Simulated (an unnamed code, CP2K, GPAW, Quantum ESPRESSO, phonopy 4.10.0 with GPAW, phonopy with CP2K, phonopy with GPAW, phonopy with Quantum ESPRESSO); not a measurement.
# MoS2 (P-6m2): zone-centre modes from displaced atoms, part 2 of 2

Is this structure of MoS2 (P-6m2) stable at the zone centre, and do the programs agree?

Quantum ESPRESSO 7.5; DFT LDA, scalar-relativistic, plane waves, PseudoDojo norm-conserving pseudopotentials (first level; the others are named where they enter).

So far, highest optical zone-centre mode (no LO-TO term) (cm⁻¹): step 5 (force constants by phonopy, Quantum ESPRESSO LDA (own cell)) 478; step 8 (force constants by phonopy, CP2K LDA DZVP-MOLOPT-SR-GTH) 480.

## (11) Displaced cells, GPAW LDA dzp

Input file forces.py:

```python
import os
import numpy as np
from ase.io import read, write
from gpaw import GPAW, FermiDirac
from glob import glob
from ase.parallel import parprint, world

def calculator(label):
    return GPAW(mode='lcao', basis='dzp', h=0.14, xc='LDA', kpts={'size': (9, 9, 1), 'gamma': True},
                occupations=FermiDirac(0.01), convergence={'density': 1e-7}, maxiter=200, txt=label + '.txt')

forces = []
for name in sorted(glob('POSCAR-*')):
    atoms = read(name, format='vasp')
    atoms.calc = calculator(name.replace('POSCAR', 'disp'))
    forces.append(atoms.get_forces())
    parprint(name, 'energy', round(atoms.get_potential_energy(), 6), 'eV  largest force', round(float(abs(forces[-1]).max()), 5), 'eV/A', flush=True)
if world.rank == 0:
    np.save('forces.npy', np.array(forces))
```

Input file POSCAR:

```
Mo S 
 1.0000000000000000
     3.1206206989748706    0.0000000000000000    0.0000000000000000
    -1.5603103244874350    2.7025368153215457    0.0000000000000000
     0.0000000000000000    0.0000000000000000   20.0000000000000000
 Mo  S  
   1   2
Direct
  0.3333333333333333  0.6666666666666666  0.5000000000000000
  0.6666666666666666  0.3333333333333333  0.5786349000000000
  0.6666666666666666  0.3333333333333333  0.4213651000000000
```

Input file displace.py:

```python
import phonopy
from phonopy.interface.calculator import read_crystal_structure, write_supercells_with_displacements

cell, info = read_crystal_structure('POSCAR', interface_mode='vasp')
ph = phonopy.Phonopy(cell, supercell_matrix=[1, 1, 1], primitive_matrix='P')
ph.generate_displacements(distance=0.02)
write_supercells_with_displacements('vasp', ph.supercell, ph.supercells_with_displacements)
ph.save('phonopy_disp.yaml')
print(len(ph.supercells_with_displacements), 'displaced supercells of', len(ph.supercell), 'atoms')
```

Run with:

```
python displace.py
mpirun -n 2 gpaw python forces.py
```

Worked out from the results:

- net force left over, by displaced cell: 0.00628, 0.00367, 0.02187 eV/Å

The largest force components lie between 0.35 and 0.64 eV/Å.

## (12) Force constants by phonopy, GPAW LDA dzp

Input file phonons.py:

```python
import numpy as np
import phonopy

ph = phonopy.load('phonopy_disp.yaml', produce_fc=False, is_nac=False)
f = np.load('forces.npy')
ph.forces = f - f.mean(axis=1, keepdims=True)
ph.produce_force_constants()
ph.symmetrize_force_constants()
ph.run_qpoints([[0, 0, 0]])
print('THz', np.round(ph.qpoints.frequencies[0], 3))
ph.set_irreps([0, 0, 0], degeneracy_tolerance=0.05)
ph.show_irreps()
```

Run with:

```
python phonons.py
```

Worked out from the results:

```yaml
highest_optical_zone_centre_mode_no_lo_to_term: 479.2 cm⁻¹
lowest_optical_zone_centre_mode: 295.1 cm⁻¹
```

No LO-TO term; unit eigenvectors of the mass-weighted matrix. Modes at Γ, with each element's share of the kinetic energy:

```
mode  frequency (cm⁻¹)  Mo %  S %
   1               0.0    60   40
   2               0.0    60   40
   3               0.0    60   40
   4             295.1     0  100
   5             295.1     0  100
   6             393.3    40   60
   7             393.3    40   60
   8             416.0     0  100
   9             479.2    40   60
```

The highest optical mode goes from 478.0 cm⁻¹ in the first level to 479.2 cm⁻¹ in the same cell.

## (13) Side by side: Quantum ESPRESSO LDA PseudoDojo 72 (own cell) and GPAW LDA dzp

Modes are paired by rank here, not by symmetry.

Numbers from this step:

* root-mean-square difference: 3.37 cm⁻¹
* largest difference: 4.9 cm⁻¹

Mode numbers are those of the first run; the acoustic modes at Γ are left out. Frequencies side by side, by row:

```
q (reciprocal lattice)  mode  Quantum ESPRESSO LDA PseudoDojo 72 (own cell) (cm⁻¹)  GPAW LDA dzp (cm⁻¹)
                 0 0 0     4                                                 290.2                295.1
                 0 0 0     5                                                 290.2                295.1
                 0 0 0     6                                                 392.8                393.3
                 0 0 0     7                                                 392.8                393.3
                 0 0 0     8                                                 411.7                  416
                 0 0 0     9                                                   478                479.2
```

The largest difference on the solved modes is 4.9 cm⁻¹, 1.0 % of the first level's highest frequency, between 290 and 295 cm⁻¹ as paired by rank.

## (14) All levels side by side

Results are set side by side.

Optical modes at the zone centre, no LO-TO term. Levels:

```
                                        level  volume (Å³/atom)  highest (cm⁻¹)  median (cm⁻¹)  lowest optical (cm⁻¹)  imaginary modes
Quantum ESPRESSO LDA PseudoDojo 72 (own cell)             56.22             478          392.8                  290.2                0
              CP2K LDA DZVP-MOLOPT-SR-GTH 800             56.22           479.6          393.9                  290.9                0
                                 GPAW LDA dzp             56.22           479.2          393.3                  295.1                0
```

The highest mode spans 478.0 to 479.6 cm⁻¹ over the rows.

## (15) Results

| Item | Value |
| --- | --- |
| space group after relaxation | P-6m2 |
| highest and lowest optical mode, Quantum ESPRESSO LDA PseudoDojo 72 (own cell) | 478 and 290 cm⁻¹ |
| highest and lowest optical mode, CP2K LDA DZVP-MOLOPT-SR-GTH 800 | 480 and 291 cm⁻¹ |
| highest and lowest optical mode, GPAW LDA dzp | 479 and 295 cm⁻¹ |
| highest optical zone-centre mode (no LO-TO term) (first level) | 478.0 cm⁻¹ |

With Quantum ESPRESSO LDA the optical modes of MoS2 at the zone centre run from 290 to 478 cm⁻¹, so it is stable at Γ. In the first level's cell, CP2K LDA DZVP-MOLOPT-SR-GTH 800 misses Quantum ESPRESSO LDA PseudoDojo 72 by 0.42 %, and GPAW LDA dzp, the farthest, misses it by 0.71 % of its highest frequency (root mean square). CP2K LDA DZVP-MOLOPT-SR-GTH 800 and GPAW LDA dzp stand 0.51 % apart by the same measure. Where modes are paired by rank, a crossing of modes can hide larger changes than these shares show. No row of the table has an imaginary mode at the zone centre; other wavevectors were not solved. These are harmonic frequencies at zero temperature: anharmonic shifts and linewidths and thermal expansion are left out. The sheet is repeated along c with vacuum between and no cut of the Coulomb interaction. The unnamed code's run uses PAW files made for PBE under another functional. The sheet was typed on a prototype.

[Host names and launcher messages were left out of these logs when they were recorded.]

[Logs are printed without paths, hosts, clocks, repeated set-up lines and the standing remarks that a program may print on its own settings, such as how far it seeks lower states.]

[Hosts, paths, dates, database ids (printed as entryN), source tags and the programs' standing remarks are cut or masked in the printed files.]
